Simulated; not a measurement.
## H2O on Al(111), ontop start, 2x2 cell: photoemission fingerprints

Aim: how the adsorbate changes the work function, the valence spectrum and the core levels in H2O on Al(111), ontop start, 2x2 cell.

Program: an electronic-structure code. Level of theory: DFT, PBE, plane-wave PAW, default files, scalar-relativistic. Results are calculated unless marked as measured.

This is a report of a sequence of runs, with most program output left out.

### Step 1. Starting point

The cell holds 4 atoms: 4 Al. Its edges and angles: a = 2.857 Å, b = 2.857 Å, c = 21.997 Å, α = 90.0°, β = 90.0°, γ = 60.0°. It derives from Al. Vacuum lies along c.

### Step 2. The clean face

The clean face is the reference for what the added atoms change.

input.yaml reads:

```yaml
crystal:
  lattice:
    - [2.856711396, 0.0, 0.0]
    - [1.428355698, 2.4739846402, 0.0]
    - [0.0, 0.0, 21.9974852626]
  atoms:
    - { symbol: Al, position: [0.0, 0.0, 0.659051937] }
    - { symbol: Al, position: [0.666666667, 0.666666667, 0.553017312] }
    - { symbol: Al, position: [0.333333333, 0.333333333, 0.446982688] }
    - { symbol: Al, position: [0.0, 0.0, 0.340948063] }
kpoints:
  mp_grid: { grid: [18, 18, 1] }
scf:
  occupations: { method: fermi_dirac, width: 0.05 }
  n_extra_bands: 12
hamiltonian:
  xc: pbe
  pseudopotentials: { kind: paw }
output:
  forces: true
  write_potential: true
  volumetric_format: []
  dos:
    projected: true
    de: 0.05
    e_range: [-30, 12]
    method: { smearing: { sigma: 0.1, scheme: gaussian } }
efield:
  axis: 3
  dipole_correction: true
relax:
  f_tol: 0.03
  max_steps: 50
  constraints: [{ sites: [2, 3] }]
```

The run is started by

```console
dft run input.yaml --threads 4 --pin off --max-ram 12288MiB --backend cpu --events-out ev --progress --plain --runs-dir out
```

Run time: 5 s. Hardware: 4 threads of Intel Xeon Platinum 8375C at 2.90GHz (Ice Lake), shared host; peak memory 0.6 GiB.

Step by step:

| step | energy less that of the first step (eV) | largest force component (eV/Å) |
| --- | --- | --- |
| 1 | 0.0000 | 0.1258 |
| 2 | -0.0018 | 0.0386 |
| 3 | -0.0019 | 0.0034 |

Forces are held to the 6 operations that the run works with; a distortion that breaks them can't arise in this run.

The atoms that moved most (Å):

| atom | dx | dy | dz | length |
| --- | --- | --- | --- | --- |
| Al2 | 0.000 | 0.000 | -0.038 | 0.038 |
| Al1 | 0.000 | 0.000 | -0.028 | 0.028 |

Numbers from this step:

| Item | Value |
| --- | --- |
| free energy | -2149.2586 eV |
| energy at zero smearing | -2149.2493 eV |
| smearing term TS | 0.01846 eV |
| Fermi energy | 1.110 eV |
| symmetry operations | 6 |
| zero of energy | Fermi level |
| share of occupied states in no projected shell | 0.0161 of the occupied states in the window |
| DOS at the Fermi level | 2.296 states/eV/cell |
| work function, upper face | 4.024 eV |
| work function, lower face | 4.026 eV |

The DOS has structure finer than the step of the table below, so its rows give means over 0.5 eV, whole bins alone (the curve runs from -12.5 to 7.28 eV). Peaks (eV: height): total 2.58: 3.30, 2.98: 3.26, 4.28: 3.81, 5.17: 3.46, 5.67: 3.72, 5.97: 3.90, 6.78: 4.19; Al 3p -2.83: 1.87, -1.62: 1.78, 0.88: 2.19, 2.58: 2.22, 2.98: 2.27, 3.58: 1.97, 4.28: 2.15; Al 3s -5.33: 0.670, -0.03: 0.802, 0.88: 0.725, 1.48: 0.895, 2.27: 0.750, 2.58: 0.697, 3.67: 0.744.

DOS against E, zero at the Fermi level; means over each step; values in states/eV/cell:

| E (eV) | total | Al 3p | Al 3s |
| --- | --- | --- | --- |
| -11.5 | 0 | 0 | 0 |
| -11.0 | 0.0457 | 0.00893 | 0.0367 |
| -10.5 | 0.296 | 0.104 | 0.193 |
| -10.0 | 0.333 | 0.168 | 0.164 |
| -9.5 | 0.578 | 0.313 | 0.265 |
| -9.0 | 0.597 | 0.357 | 0.239 |
| -8.5 | 0.567 | 0.358 | 0.208 |
| -8.0 | 0.865 | 0.535 | 0.328 |
| -7.5 | 0.863 | 0.546 | 0.315 |
| -7.0 | 0.994 | 0.649 | 0.340 |
| -6.5 | 0.824 | 0.544 | 0.276 |
| -6.0 | 1.15 | 0.741 | 0.399 |
| -5.5 | 1.21 | 0.721 | 0.476 |
| -5.0 | 1.26 | 0.785 | 0.461 |
| -4.5 | 1.21 | 0.776 | 0.421 |
| -4.0 | 1.35 | 0.899 | 0.433 |
| -3.5 | 1.27 | 0.885 | 0.370 |
| -3.0 | 1.81 | 1.34 | 0.443 |
| -2.5 | 1.61 | 1.21 | 0.365 |
| -2.0 | 1.24 | 0.937 | 0.271 |
| -1.5 | 1.67 | 1.17 | 0.456 |
| -1.0 | 1.55 | 0.980 | 0.517 |
| -0.5 | 1.63 | 1.09 | 0.471 |
| 0.0 | 2.05 | 1.30 | 0.650 |
| 0.5 | 1.63 | 1.10 | 0.429 |
| 1.0 | 2.12 | 1.48 | 0.507 |
| 1.5 | 1.93 | 1.19 | 0.578 |
| 2.0 | 1.86 | 1.20 | 0.476 |
| 2.5 | 2.41 | 1.54 | 0.587 |
| 3.0 | 2.12 | 1.42 | 0.401 |
| 3.5 | 2.43 | 1.44 | 0.572 |
| 4.0 | 2.61 | 1.40 | 0.406 |
| 4.5 | 2.86 | 1.53 | 0.419 |
| 5.0 | 2.99 | 1.61 | 0.438 |
| 5.5 | 2.94 | 1.41 | 0.321 |
| 6.0 | 3.54 | 1.59 | 0.307 |
| 6.5 | 3.39 | 1.32 | 0.325 |
| 7.0 | 3.21 | 1.19 | 0.203 |

This run's widths, added to any smearing of the DOS itself: Gaussian 0.2 eV, Lorentzian 0.1 eV plus 0.08 an eV of depth. Table of intensity by binding energy, zero at the Fermi level; values in % of the maximum within 13 eV:

| binding energy (eV) | 21.2 eV | 60 eV | 900 eV | 1486.7 eV | 5950 eV |
| --- | --- | --- | --- | --- | --- |
| -1.0 | 2.78 | 2.69 | 2.78 | 2.78 | 2.78 |
| -0.5 | 5.34 | 5.17 | 5.33 | 5.34 | 5.36 |
| 0.0 | 67.7 | 63.4 | 67.4 | 68.1 | 69.0 |
| 0.5 | 88.5 | 86.0 | 88.5 | 88.7 | 89.1 |
| 1.0 | 93.8 | 86.8 | 92.7 | 93.7 | 95.1 |
| 1.5 | 85.0 | 87.2 | 84.8 | 83.8 | 82.4 |
| 2.0 | 64.2 | 72.8 | 64.8 | 62.6 | 59.7 |
| 2.5 | 73.8 | 82.6 | 74.4 | 71.9 | 68.7 |
| 3.0 | 80.1 | 85.2 | 80.5 | 78.7 | 76.3 |
| 3.5 | 71.5 | 70.9 | 71.3 | 70.9 | 70.3 |
| 4.0 | 76.3 | 71.0 | 76.3 | 76.8 | 77.4 |
| 4.5 | 74.8 | 67.9 | 74.4 | 75.4 | 76.7 |
| 5.0 | 77.1 | 67.6 | 76.6 | 78.1 | 80.0 |
| 5.5 | 74.7 | 64.3 | 74.1 | 75.8 | 78.0 |
| 6.0 | 64.6 | 56.6 | 64.1 | 65.2 | 66.6 |
| 6.5 | 55.7 | 49.2 | 55.4 | 56.2 | 57.1 |
| 7.0 | 55.8 | 48.7 | 55.4 | 56.3 | 57.3 |
| 7.5 | 53.5 | 45.5 | 53.1 | 54.1 | 55.4 |
| 8.0 | 49.2 | 40.7 | 48.9 | 50.0 | 51.5 |
| 8.5 | 40.9 | 33.2 | 40.8 | 41.9 | 43.3 |
| 9.0 | 38.1 | 29.6 | 38.0 | 39.3 | 41.0 |
| 9.5 | 34.4 | 25.3 | 34.4 | 35.9 | 37.9 |
| 10.0 | 26.7 | 18.4 | 26.9 | 28.3 | 30.3 |
| 10.5 | 20.6 | 13.2 | 20.8 | 22.1 | 23.9 |
| 11.0 | 11.8 | 7.53 | 11.9 | 12.7 | 13.8 |
| 11.5 | - | 4.00 | 5.94 | 6.29 | 6.75 |
| 12.0 | - | 2.56 | 3.61 | 3.80 | 4.04 |
| 12.5 | - | 1.84 | 2.52 | 2.64 | 2.79 |

Maxima picked by a test of local sharpness, so broad peaks and shoulders can be missing; peaks within 0.45 eV of a curve's cut are left out. Valence peaks, by row:

| photon energy (eV) | binding energy (eV) | height (% of the maximum within 13 eV) | main shell | its share (%) |
| --- | --- | --- | --- | --- |
| 21.2 | 7.05 | 55.93 | Al 3s | 83.25 |
| 21.2 | 5.25 | 80.06 | Al 3s | 83.84 |
| 21.2 | 4.25 | 77.79 | Al 3s | 81.68 |
| 21.2 | 2.85 | 82.17 | Al 3s | 74.91 |
| 21.2 | 1.6 | 86.68 | Al 3s | 75.95 |
| 21.2 | 0.95 | 94.45 | Al 3s | 82 |
| 21.2 | 0.15 | 100 | Al 3s | 79.64 |
| 60 | 5.2 | 69.78 | Al 3p | 50.51 |
| 60 | 3.75 | 71.82 | Al 3p | 56.5 |
| 60 | 2.85 | 88.22 | Al 3p | 64.21 |
| 60 | 2.45 | 83.3 | Al 3p | 66.71 |
| 60 | 1.6 | 91.82 | Al 3p | 62.84 |
| 60 | 0.85 | 89.93 | Al 3p | 56.65 |
| 60 | 0.2 | 100 | Al 3p | 60.62 |
| 900 | 7.05 | 55.55 | Al 3s | 81.02 |
| 900 | 5.25 | 79.52 | Al 3s | 81.87 |
| 900 | 4.25 | 77.62 | Al 3s | 79.55 |
| 900 | 2.85 | 82.69 | Al 3s | 72.28 |
| 900 | 1.6 | 86.95 | Al 3s | 73.38 |
| 900 | 0.95 | 93.47 | Al 3s | 79.83 |
| 900 | 0.15 | 100 | Al 3s | 77.49 |
| 1487 | 7.05 | 56.43 | Al 3s | 88.2 |
| 1487 | 5.25 | 81.14 | Al 3s | 88.8 |
| 1487 | 4.25 | 78.39 | Al 3s | 87.24 |
| 1487 | 2.85 | 80.61 | Al 3s | 82.09 |
| 1487 | 1.6 | 85.17 | Al 3s | 82.9 |
| 1487 | 0.95 | 94.3 | Al 3s | 87.42 |
| 1487 | 0.15 | 100 | Al 3s | 85.85 |
| 5950 | 7.1 | 57.53 | Al 3s | 97.46 |
| 5950 | 5.25 | 83.23 | Al 3s | 97.6 |
| 5950 | 4.25 | 79.35 | Al 3s | 97.23 |
| 5950 | 2.85 | 77.82 | Al 3s | 95.93 |
| 5950 | 1.55 | 82.84 | Al 3s | 96.29 |
| 5950 | 1 | 95.71 | Al 3s | 97.39 |
| 5950 | 0.55 | 89.63 | Al 3s | 97.09 |
| 5950 | 0.15 | 100 | Al 3s | 96.9 |

From the Fermi level. Planar mean, electrostatic potential against z:

| z (Å) | planar mean, electrostatic potential (eV) |
| --- | --- |
| 0.0 | 4.02 |
| 0.5 | 4.03 |
| 1.0 | 4.03 |
| 1.5 | 4.03 |
| 2.0 | 4.03 |
| 2.5 | 4.03 |
| 3.0 | 4.03 |
| 3.5 | 4.02 |
| 4.0 | 4.02 |
| 4.5 | 3.99 |
| 5.0 | 3.92 |
| 5.5 | 3.66 |
| 6.0 | 2.77 |
| 6.5 | -0.166 |
| 7.0 | -5.99 |
| 7.5 | -7.28 |
| 8.0 | -6.06 |
| 8.5 | -1.03 |
| 9.0 | -2.52 |
| 9.5 | -6.97 |
| 10.0 | -7.33 |
| 10.5 | -4.50 |
| 11.0 | -0.699 |
| 11.5 | -4.94 |
| 12.0 | -7.37 |
| 12.5 | -6.81 |
| 13.0 | -2.08 |
| 13.5 | -1.21 |
| 14.0 | -6.27 |
| 14.5 | -7.28 |
| 15.0 | -5.74 |
| 15.5 | 0.130 |
| 16.0 | 2.86 |
| 16.5 | 3.68 |
| 17.0 | 3.92 |
| 17.5 | 3.99 |
| 18.0 | 4.01 |
| 18.5 | 4.02 |
| 19.0 | 4.02 |
| 19.5 | 4.02 |
| 20.0 | 4.02 |
| 20.5 | 4.02 |
| 21.0 | 4.02 |
| 21.5 | 4.02 |

Recipe: projected DOS times atomic cross section and asymmetry factor (linear light, 0° from the polarisation), occupied states only, Fermi edge at 300 K, a Lorentzian width of 0.1 eV growing by 0.08 eV per eV of binding energy, and a resolution of 0.2 eV. Each atom is damped by exp[−depth/(λ cos θ)], θ = 60° from the normal, λ from the universal curve. Curves are cut 10 eV under the photon energy, above any shell that the free atom's threshold puts out of reach, or at the lower edge of the window: 11.2 eV at 21.2 eV, 12.6 eV at 60 eV, 12.6 eV at 900 eV, 12.6 eV at 1486.7 eV and 12.6 eV at 5950 eV. Matrix elements of the solid and inelastic losses aren't modelled, nor non-dipole terms, which matter above 3 keV.

Share of each shell in the spectrum's area (%), by photon energy:

| shell | 21.2 eV | 60 eV | 900 eV | 1486.7 eV | 5950 eV |
| --- | --- | --- | --- | --- | --- |
| Al 3s | 81.4 | 45.2 | 79.2 | 87.0 | 97.2 |
| Al 3p | 18.6 | 54.8 | 20.8 | 13.0 | 2.8 |

Cross sections used, in Mb an electron:

| shell | 21.2 eV | 60 eV | 900 eV | 1486.7 eV | 5950 eV |
| --- | --- | --- | --- | --- | --- |
| Al 3s | 0.15 | 0.11 | 0.0011 | 3.5e-4 | 1.0e-5 |
| Al 3p | 0.070 | 0.084 | 1.9e-4 | 4.0e-5 | 3.1e-7 |

At the Fermi level the DOS is 2.30 states/eV a cell, and on the broadened curves Al 3p holds 60 % of the total there.

### Step 3. Relaxing the atoms

System of this step: Al16H2O. The cell holds 19 atoms: 2 H, 1 O and 16 Al. Its edges and angles: a = 5.713 Å, b = 5.713 Å, c = 24.497 Å, α = 90.0°, β = 90.0°, γ = 60.0°. It derives from Al. How the cell was made: adsorbate; added: H2O; site: ontop; coverage 0.25 monolayer; cell: 2x2; on one face. Regions: ad, 3 atoms (2 H and 1 O); L1, 4 atoms (4 Al); L2, 4 atoms (4 Al); L3, 4 atoms (4 Al); rest, 4 atoms (4 Al). Vacuum lies along c.

Levels and vacuum steps follow bond lengths, so the atoms are relaxed first. 8 atoms are held to stand for the bulk. A dipole correction cancels the field between unlike faces.

input.yaml reads:

```yaml
crystal:
  lattice:
    - [5.713422792, 0.0, 0.0]
    - [2.856711396, 4.9479692804, 0.0]
    - [0.0, 0.0, 24.4974852626]
  atoms:
    - { symbol: H, position: [0.085787975, 0.101051557, 0.693846127] }
    - { symbol: H, position: [0.818767118, 0.101051557, 0.693846127] }
    - { symbol: O, position: [0.002475835, 0.0, 0.683640998] }
    - { symbol: Al, position: [0.0, 0.0, 0.591794836] }
    - { symbol: Al, position: [0.5, 0.0, 0.591794836] }
    - { symbol: Al, position: [0.0, 0.5, 0.591794836] }
    - { symbol: Al, position: [0.5, 0.5, 0.591794836] }
    - { symbol: Al, position: [0.833333333, 0.333333333, 0.496581181] }
    - { symbol: Al, position: [0.333333333, 0.333333333, 0.496581181] }
    - { symbol: Al, position: [0.833333333, 0.833333333, 0.496581181] }
    - { symbol: Al, position: [0.333333333, 0.833333333, 0.496581181] }
    - { symbol: Al, position: [0.166666667, 0.166666667, 0.401367527] }
    - { symbol: Al, position: [0.666666667, 0.166666667, 0.401367527] }
    - { symbol: Al, position: [0.166666667, 0.666666667, 0.401367527] }
    - { symbol: Al, position: [0.666666667, 0.666666667, 0.401367527] }
    - { symbol: Al, position: [0.0, 0.0, 0.306153873] }
    - { symbol: Al, position: [0.5, 0.0, 0.306153873] }
    - { symbol: Al, position: [0.0, 0.5, 0.306153873] }
    - { symbol: Al, position: [0.5, 0.5, 0.306153873] }
kpoints:
  mp_grid: { grid: [6, 6, 1] }
scf:
  occupations: { method: fermi_dirac, width: 0.05 }
  n_extra_bands: 15
hamiltonian:
  xc: pbe
  pseudopotentials: { kind: paw }
output:
  forces: true
  write_potential: true
  volumetric_format: []
efield:
  axis: 3
  dipole_correction: true
relax:
  f_tol: 0.03
  max_steps: 45
  constraints: [{ sites: [11, 12, 13, 14, 15, 16, 17, 18] }]
```

Elapsed: 47 s, on 4 threads; peak memory 1.4 GiB; 3 min of CPU time.

Step by step:

| step | energy less that of the first step (eV) | largest force component (eV/Å) |
| --- | --- | --- |
| 1 | 0.0000 | 1.8346 |
| 2 | -0.0901 | 0.5096 |
| 3 | -0.1001 | 0.1796 |
| 4 | -0.1021 | 0.0480 |
| 5 | -0.1029 | 0.0284 |

The atoms that moved most (Å):

| atom | dx | dy | dz | length |
| --- | --- | --- | --- | --- |
| H2 | -0.020 | 0.256 | -0.059 | 0.263 |
| H1 | 0.008 | 0.222 | -0.057 | 0.229 |
| O3 | -0.017 | 0.149 | 0.077 | 0.168 |
| Al4 | 0.000 | -0.023 | 0.121 | 0.123 |
| Al6 | 0.002 | 0.004 | -0.044 | 0.044 |
| Al7 | -0.001 | 0.004 | -0.043 | 0.043 |
| Al5 | 0.000 | 0.017 | -0.030 | 0.035 |
| Al10 | 0.006 | 0.005 | -0.027 | 0.028 |

This step gave:

```yaml
free_energy: -9196.5085 eV
energy_at_zero_smearing: -9196.4812 eV
smearing_term_ts: 0.05448 eV
fermi_energy: 1.101 eV
symmetry_operations: 1
work_function_upper_face: 3.059 eV
work_function_lower_face: 4.056 eV
```

The relaxation ends 5.4 meV an atom lower, with a largest force component of 0.028 eV/Å on the free atoms. For the work function, upper face, step 2 gave 4.02 eV; this run, with 19 atoms, gives 3.06 eV (-24 %).

### Step 4. Layer-resolved bands, DOS and potential

The main run: bands along the zone's path, each state's share in the top and middle regions, the DOS and the planar potential. The cell holds 4 small cells, so the bands are unfolded.

input.yaml reads:

```yaml
crystal:
  lattice:
    - [5.713422792, 0.0, 0.0]
    - [2.856711396, 4.9479692804, 0.0]
    - [0.0, 0.0, 24.4974852626]
  atoms:
    - { symbol: H, position: [0.0648319772, 0.1458315319, 0.6915082535] }
    - { symbol: H, position: [0.7894382483, 0.1527040792, 0.6914311589] }
    - { symbol: O, position: [-0.0155282817, 0.0301104741, 0.6867788275] }
    - { symbol: Al, position: [0.0022881736, -0.0047389143, 0.5967259257] }
    - { symbol: Al, position: [0.4983465785, 0.0034686191, 0.590567748] }
    - { symbol: Al, position: [-6.45162e-05, 0.5008471127, 0.5900081046] }
    - { symbol: Al, position: [0.4993052117, 0.500877902, 0.5900485152] }
    - { symbol: Al, position: [0.8349933863, 0.330023875, 0.4959682563] }
    - { symbol: Al, position: [0.3332958831, 0.33352886, 0.4955197289] }
    - { symbol: Al, position: [0.8338248599, 0.8344440347, 0.4954704689] }
    - { symbol: Al, position: [0.3317548241, 0.8344500865, 0.495492134] }
    - { symbol: Al, position: [0.166666667, 0.166666667, 0.401367527] }
    - { symbol: Al, position: [0.666666667, 0.166666667, 0.401367527] }
    - { symbol: Al, position: [0.166666667, 0.666666667, 0.401367527] }
    - { symbol: Al, position: [0.666666667, 0.666666667, 0.401367527] }
    - { symbol: Al, position: [0.0, 0.0, 0.306153873] }
    - { symbol: Al, position: [0.5, 0.0, 0.306153873] }
    - { symbol: Al, position: [0.0, 0.5, 0.306153873] }
    - { symbol: Al, position: [0.5, 0.5, 0.306153873] }
kpoints:
  mp_grid: { grid: [12, 12, 1] }
scf:
  occupations: { method: fermi_dirac, width: 0.05 }
  n_extra_bands: 20
hamiltonian:
  xc: pbe
  pseudopotentials: { kind: paw }
output:
  forces: true
  write_potential: true
  volumetric_format: []
  dos:
    projected:
      site_lists:
        adsorbate: [0, 1, 2]
        layer_1: [3, 4, 5, 6]
        layer_2: [7, 8, 9, 10]
        layer_3: [11, 12, 13, 14]
        other_layers: [15, 16, 17, 18]
    de: 0.05
    e_range: [-30, 12]
    method: { smearing: { sigma: 0.15, scheme: gaussian } }
  eigenstates:
    kpoints:
      - [0.33333333, -0.33333333, 0.0]
      - [0.25, -0.375, 0.0]
      - [0.16666667, -0.41666667, 0.0]
      - [0.08333333, -0.45833333, 0.0]
      - [0.0, 0.5, 0.0]
      - [-0.08333333, 0.45833333, 0.0]
      # [... 29 more points ...]
      - [0.25, 0.5, 0.0]
      - [0.29166667, -0.41666667, 0.0]
    e_range: [-8.0, 4.0]
    unfold:
      supercell_matrix: [[2, 0, 0], [0, 2, 0], [0, 0, 1]]
      layers:
        axis: 3
        edges: [0.142872, 0.424893, 0.424993, 0.573183, 0.573283, 0.854789]
efield:
  axis: 3
  dipole_correction: true
```

Run time: 93 s. Hardware: 4 threads; peak memory 2.5 GiB; 6.1 min of CPU time.

This step gave:

| Item | Value |
| --- | --- |
| free energy | -9196.5261 eV |
| energy at zero smearing | -9196.5000 eV |
| smearing term TS | 0.05221 eV |
| Fermi energy | 1.116 eV |
| share of occupied states in no projected shell | 0.0147 of the occupied states in the window |
| DOS at the Fermi level | 6.637 states/eV/cell |
| work function, upper face | 3.046 eV |
| work function, lower face | 4.045 eV |

A(k,E), total over k along the path and E. Zero: Fermi level.

Ten even steps from '_' (0.05 eV⁻¹) to '@' (3.98 eV⁻¹), each cell a mean:
```
..==....--++++--....::--------..__........::......++**++::..
**==..--------..::..____..______::----==::..__++**++==....++
==__++==--++..____::--..__..::--..__..--......::......--++++
..--==--++----______..::----..______....::..::______--====..
..==::==++--..::__________________..----__::--______..::::..
--..::**==____..::..____________::::____::--__--==****--__--
..--++::--________::::..____::--..____::--....====::..==::..
**::--**....________..::----..__________::::--________..++##
::++++..__....________________________::==--::______..==++::
==++==--____::______________________::..__..::..::--------::
@@**--..::____::..________________::..__..==..--------..--@@
==++..__....____::::__________..--..____::::::----::__::**==
@@::::____..______::--::::::--::________::::++..____--**--@@
..::..::__....________......__________::__..::--++##**::**::
__::__....__::..____________________::____..--++==::::**::__
__..--..::____::::________________::..__..::::::==****..____
____..::....____..::..________..::______::....**++::________
____::::__::..______::::::::::..______::__..--..____________
______::::..::__....__________..____......::..______________
______::......::____..........____..::..::::..______________
________--::__..::______________..::__..::::________________
________..::::__..::..........::::__..::::..________________
```
Columns: k along the path (Å⁻¹) from 0 to 3.47; rows upwards: E (eV) from -7.7 to 2.97.

A(k,E), top over k along the path and E. Zero: Fermi level.

Ten even steps from '0' (0.01 eV⁻¹) to '9' (0.81 eV⁻¹), each cell a mean:
```
262246473367777314422311147632
752443228411211276343105644216
516433001784237930131222111477
244342300027984100113130002552
253431130000000002330240001332
322520014100000033002403577413
245120001431013420013216532221
823212000024543100002241100169
253002100000000000032330001552
342300210000000000210132244432
732120031000000002100313344127
121011002200000131002214421242
213002000243233300012141002522
011301200001210000130122454111
011110220000000001300114310100
002120022000000013101220111000
000112002310001231013111110000
111112210133433210031221110011
012343322211111222332210011210
110122331123433212423322221011
001122133000000014111000000010
221123313432223442232223222112
```
Columns: k along the path (Å⁻¹) from 0 to 3.47; rows upwards: E (eV) from -7.7 to 2.97.

(Part 1 of 3 ends here.)

[Logs are printed without paths, hosts, clocks, repeated set-up lines and the standing remarks that a program may print on its own settings, such as how far it seeks lower states.]

[Hosts, paths, dates, database ids (printed as entryN), source tags and the programs' standing remarks are cut or masked in the printed files.]

[Maps of the electrostatic potential energy from the program leave out the sawtooth potential of an applied field or a dipole correction, so their vacuum need not be flat; work functions include it.]
